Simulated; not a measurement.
**I(V) of Ta(100) / 3 layers CaO / Ta(100)**

How does Ta(100) / 3 layers CaO / Ta(100) conduct as the bias rises, and where does the voltage fall?

Method: plane-wave DFT, PBE+D3(BJ), PAW files; relaxation of a short slab with its lowest layers held; PAW set soft_1, in the first sound run; inputs show where later runs differ.

## 1. Starting point

The cell holds 14 atoms: 8 Ta, 3 O and 3 Ca. Cell: a = 3.303 Å, b = 3.303 Å, c = 34.483 Å, α = 90.0°, β = 90.0°, γ = 90.0°. It derives from CaO and Ta. Vacuum lies along c.

## 2. Relaxing the junction's middle

The distances at the junction aren't known in advance. A short slab of four layers a side finds them cheaply; its lowest layers are held. D3(BJ) dispersion is added in case the barrier binds weakly; it also acts between the metal's atoms, where it tends to overbind.

Input file input.yaml:

```yaml
crystal:
  lattice:
    - [3.30256, 0.0, 0.0]
    - [0.0, 3.30256, 0.0]
    - [0.0, 0.0, 34.4834807614]
  atoms:
    - { symbol: Ta, position: [0.5, 0.5, 0.1739963562] }
    - { symbol: Ta, position: [0.0, 0.0, 0.2218824733] }
    - { symbol: Ta, position: [0.5, 0.5, 0.2697685905] }
    - { symbol: Ta, position: [0.0, 0.0, 0.3176547076] }
    - { symbol: O, position: [0.0, 0.0, 0.3846447672] }
    - { symbol: Ca, position: [0.5, 0.5, 0.3846447672] }
    - { symbol: O, position: [0.5, 0.5, 0.456500911] }
    - { symbol: Ca, position: [0.0, 0.0, 0.456500911] }
    - { symbol: O, position: [0.0, 0.0, 0.5283570548] }
    - { symbol: Ca, position: [0.5, 0.5, 0.5283570548] }
    - { symbol: Ta, position: [0.0, 0.0, 0.5953471143] }
    - { symbol: Ta, position: [0.5, 0.5, 0.6432332314] }
    - { symbol: Ta, position: [0.0, 0.0, 0.6911193486] }
    - { symbol: Ta, position: [0.5, 0.5, 0.7390054658] }
kpoints:
  mp_grid: { grid: [8, 8, 1] }
hamiltonian:
  xc: pbe
  dispersion: d3bj
  pseudopotentials: { kind: paw, paw: { folder: soft_1 } }
scf:
  occupations: { method: fermi_dirac, width: 0.1 }
relax:
  f_tol: 0.03
  max_steps: 80
  constraints: [{ sites: [0, 1] }]
output:
  write_potential: true
  write_density: true
  volumetric_format: npy
```

Launch:

```console
$ dft run input.yaml --threads 4 --pin off --max-ram 15360MiB --backend cpu --events-out ev --progress --plain --runs-dir out
```

Numbers of over 12 decimals in the logs are rounded to 6 here.

Output:

```text
Warning: crystal.symmetry: narrowed to the stabiliser of the relax constraints — unitary ops 16 → 8; lowered at sites 0, 1, 12, 13 (the operations that carried what is held of a site onto what its image site leaves free; the constrained walk keeps no symmetry that its constraints do not admit)
Engine: dft, x86_64-unknown-linux-gnu
Pseudopotentials: kind: paw
Pseudopotential: Ta, paw, valence charge 13, recommended cutoff 420 eV (normal), soft_1/Ta.paw
Pseudopotential: O, paw, valence charge 6, recommended cutoff 420 eV (normal), soft_1/O.paw
Pseudopotential: Ca, paw, valence charge 10, recommended cutoff 420 eV (normal), soft_1/Ca.paw
Functional definition: PBE
  parameter kappa = 0.804
  parameter beta = 0.066725
  exchange = pbe_x(kappa = kappa, mu = beta*pi^2/3)
  correlation = pbe_c(beta = beta)
Crystal: 14 atoms, lattice volume = 376.108 Å³
Basis set: ecut = 420 eV, 7427 PW (Γ), exchange–correlation on 48×48×480 points (8 copies of the dense FFT grid, shifted against one another)
Bands: 92, of which v1, the nominal top of the filled ones, is band 76 counted from 1 (75 counted from 0)
Symmetry: 8 space group operations
k-points: 15 of 64
Non-local potential: Ta, projectors of the file, l = 0: 3, l = 1: 2, l = 2: 2, l = 3: 1
Non-local potential: O, projectors of the file, l = 0: 2, l = 1: 2, l = 2: 1
Non-local potential: Ca, projectors of the file, l = 0: 3, l = 1: 2, l = 2: 2
PAW form: soft (Blöchl's): semilocal exchange-correlation on the pseudo side does not see the compensation charge
PAW one-centre angular grid: Ta, 590 points (default); XC on 64 Gauss nodes
PAW one-centre angular grid: O, 110 points (default); XC on 64 Gauss nodes
PAW one-centre angular grid: Ca, 110 points (default); XC on 64 Gauss nodes
Initial density: superposition of atomic densities (neutral atoms: chi_scale 0, normalization atom)
Initial wavefunctions: pseudopotential atomic-orbital guess
Functional: x = pbe(κ = 0.804, μ = 0.219515), c = pbe(β = 0.066725)
SCF iter   1: F=—  HF=-86640.051141 eV  |F-HF|=—  |Δ(HF+E_count)|=         —  Δρ=8.01e-2  dr2=1.38e2  ethr=3.10e-3  ⟨swp⟩=15.9  Hψ=8437  notcnv=0  defer=1
preconditioner: auto → LDOS  [metal: Δε(μ)=0.051 eV  Ē_g=5.889 eV  σ=0.100 eV  W_gap=0.13  n_scr=84 (ndim 8)  ℏωp=14.6 eV  f_vac=0.327  D(μ)=9.99/eV (n_scr^D=68)  β→1.0]
SCF iter   2: F=—  HF=-86667.872633 eV  |F-HF|=—  |Δ(HF+E_count)|=    2.78e1  Δρ=1.64e-1  dr2=2.59e3  ethr=3.10e-3  ⟨swp⟩=18.4  Hψ=15681  notcnv=0  defer=11  recentre
SCF iter   3: F=—  HF=-86632.674858 eV  |F-HF|=—  |Δ(HF+E_count)|=    3.52e1  Δρ=4.44e-2  dr2=8.42e1  ethr=3.10e-3  ⟨swp⟩=15.1  Hψ=9145  notcnv=0  defer=4
SCF iter   4: F=—  HF=-86630.411307 eV  |F-HF|=—  |Δ(HF+E_count)|=    2.26e0  Δρ=1.10e-2  dr2=1.38e1  ethr=3.10e-3  ⟨swp⟩=8.4  Hψ=3725  notcnv=0  defer=22
SCF iter   5: F=—  HF=-86629.359177 eV  |F-HF|=—  |Δ(HF+E_count)|=    1.05e0  Δρ=6.48e-3  dr2=2.88e0  ethr=3.10e-3  ⟨swp⟩=5.1  Hψ=2379  notcnv=1  defer=7
SCF iter   6: F=—  HF=-86628.735914 eV  |F-HF|=—  |Δ(HF+E_count)|=   6.23e-1  Δρ=1.51e-2  dr2=1.28e0  ethr=1.90e-3  ⟨swp⟩=8.0  Hψ=3287  notcnv=0  defer=4
SCF iter   7: F=—  HF=-86629.327339 eV  |F-HF|=—  |Δ(HF+E_count)|=   5.91e-1  Δρ=6.69e-3  dr2=1.47e1  ethr=8.44e-4  ⟨swp⟩=6.1  Hψ=2963  notcnv=0  defer=1  recentre
SCF iter   8: F=—  HF=-86628.615142 eV  |F-HF|=—  |Δ(HF+E_count)|=   7.12e-1  Δρ=2.59e-3  dr2=1.98e-1  ethr=8.44e-4  ⟨swp⟩=5.8  Hψ=3037  notcnv=0  defer=3
SCF iter   9: F=—  HF=-86628.573006 eV  |F-HF|=—  |Δ(HF+E_count)|=   4.21e-2  Δρ=6.12e-4  dr2=2.93e-2  ethr=1.30e-4  ⟨swp⟩=2.9  Hψ=1862  notcnv=0  defer=3
SCF iter  10: F=—  HF=-86628.570010 eV  |F-HF|=—  |Δ(HF+E_count)|=   3.00e-3  Δρ=3.07e-4  dr2=2.60e-3  ethr=1.93e-5  ⟨swp⟩=2.4  Hψ=1705  notcnv=0  defer=3
SCF iter  11: F=—  HF=-86628.571199 eV  |F-HF|=—  |Δ(HF+E_count)|=   1.19e-3  Δρ=1.10e-4  dr2=6.73e-5  ethr=1.71e-6  ⟨swp⟩=2.5  Hψ=1916  notcnv=0  defer=2
SCF iter  12: F=-86628.571217 eV  HF=-86628.571197 eV  |F-HF|=2.08e-5  |Δ(HF+E_count)|=   2.39e-6  Δρ=3.23e-5  dr2=9.22e-6  ethr=1.48e-8  ⟨swp⟩=15.7  Hψ=14979  notcnv=0
SCF 1 converged in 12 iterations: F = -86628.571217 eV  dr2 = 9.22e-6
  greatest PAW one-centre occupation: 0.999 electrons in one spin orbital (limit 2), on the Ta atom at site 12 (counted from 0), in its partial waves of l = 0
relax step   1: F+E_penalty+E_count = -86628.57121741 eV  Δ(F+E_penalty+E_count) = +0.000e0 eV  max|allowed force component| = 9.901e-1 eV/Å  Δτ_max = 0.0000 Å  (12 SCF iters, dr2 threshold 2.25e-5 eV, accepted)
Initial density: handed on by an earlier stage of this run
Initial wavefunctions: those handed on with the density
SCF iter   1: F=—  HF=-86628.853890 eV  |F-HF|=—  |Δ(HF+E_count)|=         —  Δρ=1.05e-2  dr2=5.75e0  ethr=3.10e-3  ⟨swp⟩=9.1  Hψ=3781  notcnv=0  defer=5
preconditioner: auto → LDOS  [metal: Δε(μ)=0.013 eV  Ē_g=6.041 eV  σ=0.100 eV  W_gap=0.03  n_scr=84 (ndim 8)  ℏωp=15.3 eV  f_vac=0.336  D(μ)=11.39/eV (n_scr^D=84)  β→1.0]
SCF iter   2: F=—  HF=-86628.721117 eV  |F-HF|=—  |Δ(HF+E_count)|=   1.33e-1  Δρ=4.73e-3  dr2=2.90e-1  ethr=3.10e-3  ⟨swp⟩=3.5  Hψ=1779  notcnv=0  defer=3
SCF iter   3: F=—  HF=-86628.698606 eV  |F-HF|=—  |Δ(HF+E_count)|=   2.25e-2  Δρ=1.76e-3  dr2=4.44e-2  ethr=1.91e-4  ⟨swp⟩=2.5  Hψ=2102  notcnv=0  defer=3
SCF iter   4: F=—  HF=-86628.694451 eV  |F-HF|=—  |Δ(HF+E_count)|=   4.15e-3  Δρ=7.36e-4  dr2=5.96e-3  ethr=2.92e-5  ⟨swp⟩=2.0  Hψ=1876  notcnv=0  defer=2
SCF iter   5: F=—  HF=-86628.694113 eV  |F-HF|=—  |Δ(HF+E_count)|=   3.38e-4  Δρ=5.07e-4  dr2=1.47e-3  ethr=3.92e-6  ⟨swp⟩=2.2  Hψ=1870  notcnv=0  defer=2
SCF iter   6: F=—  HF=-86628.693958 eV  |F-HF|=—  |Δ(HF+E_count)|=   1.56e-4  Δρ=3.30e-4  dr2=5.46e-4  ethr=9.65e-7  ⟨swp⟩=3.0  Hψ=2048  notcnv=0  defer=2
SCF iter   7: F=—  HF=-86628.693877 eV  |F-HF|=—  |Δ(HF+E_count)|=   8.09e-5  Δρ=7.36e-5  dr2=7.54e-5  ethr=3.59e-7  ⟨swp⟩=2.5  Hψ=1855  notcnv=0
SCF iter   8: F=-86628.693877 eV  HF=-86628.693880 eV  |F-HF|=3.03e-6  |Δ(HF+E_count)|=   2.88e-6  Δρ=2.87e-5  dr2=6.35e-6  ethr=4.03e-8  ⟨swp⟩=13.7  Hψ=13871  notcnv=0
SCF 2 converged in 8 iterations: F = -86628.693877 eV  dr2 = 6.35e-6
  greatest PAW one-centre occupation: 0.999 electrons in one spin orbital (limit 2), on the Ta atom at site 1 (counted from 0), in its partial waves of l = 0
relax step   2: F+E_penalty+E_count = -86628.69387668 eV  Δ(F+E_penalty+E_count) = -1.227e-1 eV  max|allowed force component| = 8.224e-1 eV/Å  Δτ_max = 0.1916 Å  (8 SCF iters, dr2 threshold 6.13e-5 eV, accepted)
SCF iter   1: F=—  HF=-86628.985545 eV  |F-HF|=—  |Δ(HF+E_count)|=         —  Δρ=1.16e-2  dr2=8.55e0  ethr=3.10e-3  ⟨swp⟩=6.5  Hψ=3498  notcnv=0  defer=1
[...]
SCF iter   4: F=—  HF=-86628.779198 eV  |F-HF|=—  |Δ(HF+E_count)|=   7.66e-3  Δρ=8.43e-4  dr2=1.06e-2  ethr=6.43e-5  ⟨swp⟩=2.1  Hψ=2144  notcnv=0  defer=1
SCF iter   5: F=—  HF=-86628.779206 eV  |F-HF|=—  |Δ(HF+E_count)|=   7.10e-6  Δρ=7.93e-4  dr2=2.77e-3  ethr=7.00e-6  ⟨swp⟩=2.1  Hψ=1837  notcnv=0  defer=1
SCF iter   6: F=—  HF=-86628.778769 eV  |F-HF|=—  |Δ(HF+E_count)|=   4.36e-4  Δρ=1.47e-4  dr2=2.06e-4  ethr=1.82e-6  ⟨swp⟩=2.9  Hψ=2073  notcnv=0
SCF iter   7: F=-86628.778748 eV  HF=-86628.778766 eV  |F-HF|=1.84e-5  |Δ(HF+E_count)|=   3.40e-6  Δρ=4.60e-5  dr2=3.72e-5  ethr=2.78e-8  ⟨swp⟩=12.1  Hψ=13245  notcnv=0
SCF 3 converged in 7 iterations: F = -86628.778748 eV  dr2 = 3.72e-5
relax step   3: F+E_penalty+E_count = -86628.77874767 eV  Δ(F+E_penalty+E_count) = -8.487e-2 eV  max|allowed force component| = 3.731e-1 eV/Å  Δτ_max = 0.1945 Å  (7 SCF iters, dr2 threshold 4.23e-5 eV, accepted)
[...]
relax step   4: F+E_penalty+E_count = -86628.85041470 eV  Δ(F+E_penalty+E_count) = -7.167e-2 eV  max|allowed force component| = 2.060e-1 eV/Å  Δτ_max = 0.2000 Å  (8 SCF iters, dr2 threshold 2.86e-5 eV, accepted)
[...]
relax step   5: F+E_penalty+E_count = -86628.88801558 eV  Δ(F+E_penalty+E_count) = -3.760e-2 eV  max|allowed force component| = 2.728e-2 eV/Å  Δτ_max = 0.1826 Å  (8 SCF iters, dr2 threshold 8.73e-6 eV, accepted)
[...]
relax step   6: F+E_penalty+E_count = -86628.88801667 eV  Δ(F+E_penalty+E_count) = -1.093e-6 eV  max|allowed force component| = 2.717e-2 eV/Å  Δτ_max = 0.0000 Å  (5 SCF iters, accepted)
iter 1 solved again at ethr=1.66e-3 eV; its pass at ethr=3.10e-3 eV (dr2=2.52e0 eV) is discarded
SCF iter   1: F=—  HF=-86628.943737 eV  |F-HF|=—  |Δ(HF+E_count)|=         —  Δρ=6.56e-3  dr2=2.64e0  ethr=1.66e-3  ⟨swp⟩=1.0  Hψ=4573  notcnv=0  defer=2
preconditioner: auto → LDOS  [metal: Δε(μ)=0.020 eV  Ē_g=5.299 eV  σ=0.100 eV  W_gap=0.05  n_scr=84 (ndim 8)  ℏωp=14.8 eV  f_vac=0.352  D(μ)=12.12/eV (n_scr^D=94)  β→1.0]
SCF iter   2: F=—  HF=-86628.897548 eV  |F-HF|=—  |Δ(HF+E_count)|=   4.62e-2  Δρ=2.35e-3  dr2=1.48e-1  ethr=1.66e-3  ⟨swp⟩=1.1  Hψ=1379  notcnv=0  defer=2
SCF iter   3: F=—  HF=-86628.892848 eV  |F-HF|=—  |Δ(HF+E_count)|=   4.70e-3  Δρ=1.16e-3  dr2=1.26e-2  ethr=9.74e-5  ⟨swp⟩=2.0  Hψ=1774  notcnv=0  defer=2
SCF iter   4: F=—  HF=-86628.891634 eV  |F-HF|=—  |Δ(HF+E_count)|=   1.21e-3  Δρ=5.65e-4  dr2=2.16e-3  ethr=8.26e-6  ⟨swp⟩=2.0  Hψ=2298  notcnv=0  defer=2
SCF iter   5: F=—  HF=-86628.891459 eV  |F-HF|=—  |Δ(HF+E_count)|=   1.74e-4  Δρ=3.39e-4  dr2=5.70e-4  ethr=1.42e-6  ⟨swp⟩=2.9  Hψ=2023  notcnv=0  defer=2
SCF iter   6: F=—  HF=-86628.891385 eV  |F-HF|=—  |Δ(HF+E_count)|=   7.44e-5  Δρ=6.02e-5  dr2=6.60e-5  ethr=3.75e-7  ⟨swp⟩=2.4  Hψ=1869  notcnv=0  defer=2
SCF iter   7: F=—  HF=-86628.891262 eV  |F-HF|=—  |Δ(HF+E_count)|=   1.23e-4  Δρ=2.72e-5  dr2=1.10e-5  ethr=4.34e-8  ⟨swp⟩=2.1  Hψ=2039  notcnv=0  defer=2
SCF iter   8: F=—  HF=-86628.891262 eV  |F-HF|=—  |Δ(HF+E_count)|=   2.50e-7  Δρ=1.06e-5  dr2=7.04e-7  ethr=7.22e-9  ⟨swp⟩=2.1  Hψ=1851  notcnv=0  defer=2
SCF iter   9: F=—  HF=-86628.891262 eV  |F-HF|=—  |Δ(HF+E_count)|=   1.61e-7  Δρ=3.32e-6  dr2=1.02e-7  ethr=6.58e-11  ⟨swp⟩=11.9  Hψ=11081  notcnv=0
SCF iter  10: F=-86628.891262 eV  HF=-86628.891262 eV  |F-HF|=8.95e-9  |Δ(HF+E_count)|=   5.37e-8  Δρ=1.23e-6  dr2=1.52e-8  ethr=6.58e-11  ⟨swp⟩=10.4  Hψ=9410  notcnv=0
SCF 7 converged in 10 iterations: F = -86628.891262 eV  dr2 = 1.52e-8
relax step   7: F+E_penalty+E_count = -86628.89126220 eV  Δ(F+E_penalty+E_count) = -3.246e-3 eV  max|allowed force component| = 2.135e-2 eV/Å  Δτ_max = 0.0908 Å  (10 SCF iters, accepted)
NSCF: frozen V_eff on 15 k-points
the band table was solved once a step of the walk had ended and its energy, with any forces and stress, was formed, with the checks that follow a solve (6669 applications of the Hamiltonian). They found nothing against the state; the energy, forces and stress were not computed again (output.eigenvalues in the input reference)
WARN: The output density's exchange-correlation potential varies sharply where the density is thin. Do not read a vacuum level from v_tot or v_xc, or from such a field of the output density. On a cell that repeats whose density bears no net charge and no dipole along the vacuum's axis use v_es (v_loc + v_h of the components); under efield.dipole_correction with no amplitude use v_es + v_field, which holds any externa [...]
SCF converged after 10 iterations
Free energy (F): -86628.891262 eV
Harris-Foulkes:  -86628.891262 eV  (|F-HF|=8.95e-9)
Internal energy: -86628.498763 eV  (E = F + TS)
E sigma→0 (E₀):  -86628.695012 eV
Entropy (-TS):   -0.392500 eV (-28.036 meV/atom)
Fermi energy:    8.233191 eV
--- Per-component energies (eV) ---
  E_band       = -2396.726202
  E_kinetic    = 4425.013365
  E_local      = -175499.701317  (includes V_loc(G=0)·N_el)
  E_nonlocal   = 340.826030
  E_hartree    = 86065.078046
  E_xc         = -3171.030211
  E_vxc        = -2622.907945  (∫ρ·V_xc dr)
  E_paw        = -69520.902474  (= ΣΔE_a)
  E_vpaw       = -1170.084122  (= ΣTr[D̂ρ^β])
  E_aug_tail   = 0.003016  (compensation charges beyond the density's cutoff)
  E_ewald      = 70738.089912
  E_disp       = -5.875130  (pairwise vdW)
  E_smearing   = -0.392500  (= −TS)
  E_closure    = 0.000000  (closes the sum)
  Σ components = -86628.891262   (vs F -86628.891262, Δ=0.00e0)
--- Forces (eV/Å), atoms counted from 1 ---
  atom   1  Ta     0.00000000     0.00000000     0.85954778
  atom   2  Ta    -0.00000000     0.00000000    -0.86477678
  atom   3  Ta    -0.00000000    -0.00000000    -0.01137810
  atom   4  Ta    -0.00000000     0.00000000    -0.00776410
  atom   5  O      0.00000000     0.00000000     0.00875037
  atom   6  Ca     0.00000000    -0.00000000     0.01084019
  atom   7  O     -0.00000000    -0.00000000    -0.00195969
  atom   8  Ca     0.00000000     0.00000000     0.00717905
  atom   9  O      0.00000000     0.00000000     0.00497172
  atom  10  Ca    -0.00000000    -0.00000000    -0.02134568
  atom  11  Ta     0.00000000     0.00000000     0.00248532
  atom  12  Ta     0.00000000    -0.00000000     0.01363010
  atom  13  Ta    -0.00000000     0.00000000    -0.01104785
  atom  14  Ta     0.00000000     0.00000000     0.01080081
  max |Σ_I F_I| component: 6.69e-5 eV/Å
--- Band table (eV; the first three rows and the last of 15) ---
  k-point 0: bands = [... 72 lower, 8.6612, 8.6612, 8.7313, 8.7904, 8.7904, 8.8587, 8.8927, 8.9223, ... 12 higher]
  k-point 1: bands = [... 72 lower, 8.1308, 8.2160, 8.2756, 8.4081, 8.8810, 8.8897, 8.9245, 9.1259, ... 12 higher]
  k-point 2: bands = [... 72 lower, 7.4992, 7.6165, 8.1045, 8.2307, 8.6705, 8.6997, 8.7684, 8.8345, ... 12 higher]
  k-point 14: bands = [... 72 lower, 7.4565, 7.4565, 7.6093, 7.6093, 8.5799, 8.5799, 9.1801, 9.1801, ... 12 higher]
--- Relaxed structure (7 steps of the walk, 7 accepted, 0 SCFs on fresh bases) ---
  F+E_penalty+E_count = -86628.89126220 eV   max|allowed force component| = 2.135e-2 eV/Å
  atoms:
    - { symbol: Ta, position: [0.500000, 0.500000, 0.173996] }
    - { symbol: Ta, position: [0.0, 0.0, 0.221882] }
    - { symbol: Ta, position: [0.500000, 0.500000, 0.269690] }
    - { symbol: Ta, position: [-8.359663500154768e-18, 0, 0.313534] }
    - { symbol: O, position: [-1.600393824479349e-17, 0.0, 0.376756] }
    - { symbol: Ca, position: [0.500000, 0.500000, 0.377780] }
    - { symbol: O, position: [0.500000, 0.500000, 0.447486] }
    - { symbol: Ca, position: [-1.8281607256216976e-17, 0.0, 0.447489] }
    - { symbol: O, position: [-2.0571415197369004e-17, 0, 0.518217] }
    - { symbol: Ca, position: [0.500000, 0.500000, 0.517249] }
    - { symbol: Ta, position: [-2.837387910985742e-17, 0, 0.581361] }
    - { symbol: Ta, position: [0.500000, 0.500000, 0.625517] }
    - { symbol: Ta, position: [-3.492869377883293e-17, 0, 0.673902] }
    - { symbol: Ta, position: [0.500000, 0.500000, 0.717232] }
```

The job ended after 71 s (4 threads of Intel Xeon Platinum 8488C (Sapphire Rapids), shared host; peak memory 1.2 GiB; 4.6 min of CPU time).

Step by step:

| step | energy less that of the first step (eV) | largest force component (eV/Å) |
| --- | --- | --- |
| 1 | 0.0000 | 0.9901 |
| 2 | -0.1227 | 0.8224 |
| 3 | -0.2075 | 0.3731 |
| 4 | -0.2792 | 0.2060 |
| 5 | -0.3168 | 0.0273 |
| 6 | -0.3168 | 0.0272 |
| 7 | -0.3200 | 0.0213 |

The atoms that moved most (Å):

| atom | dx | dy | dz | length |
| --- | --- | --- | --- | --- |
| Ta14 | 0.000 | 0.000 | -0.751 | 0.751 |
| Ta12 | 0.000 | 0.000 | -0.611 | 0.611 |
| Ta13 | 0.000 | 0.000 | -0.594 | 0.594 |
| Ta11 | 0.000 | 0.000 | -0.482 | 0.482 |
| Ca10 | 0.000 | 0.000 | -0.383 | 0.383 |
| O9 | 0.000 | 0.000 | -0.350 | 0.350 |
| O7 | 0.000 | 0.000 | -0.311 | 0.311 |
| Ca8 | 0.000 | 0.000 | -0.311 | 0.311 |

Numbers from this step:

```yaml
free_energy: -86628.8913 eV
energy_at_zero_smearing: -86628.6950 eV
fermi_energy: 8.233 eV
```

The largest force component on a free atom ends at 0.021 eV/Å, under the tolerance of 0.03, after 7 steps.

(Continued in part 2 of 2.)

[Logs are printed without paths, hosts, clocks, repeated set-up lines and the standing remarks that a program may print on its own settings, such as how far it seeks lower states.]

[Hosts, paths, dates, database ids (printed as entryN), source tags and the programs' standing remarks are cut or masked in the printed files.]
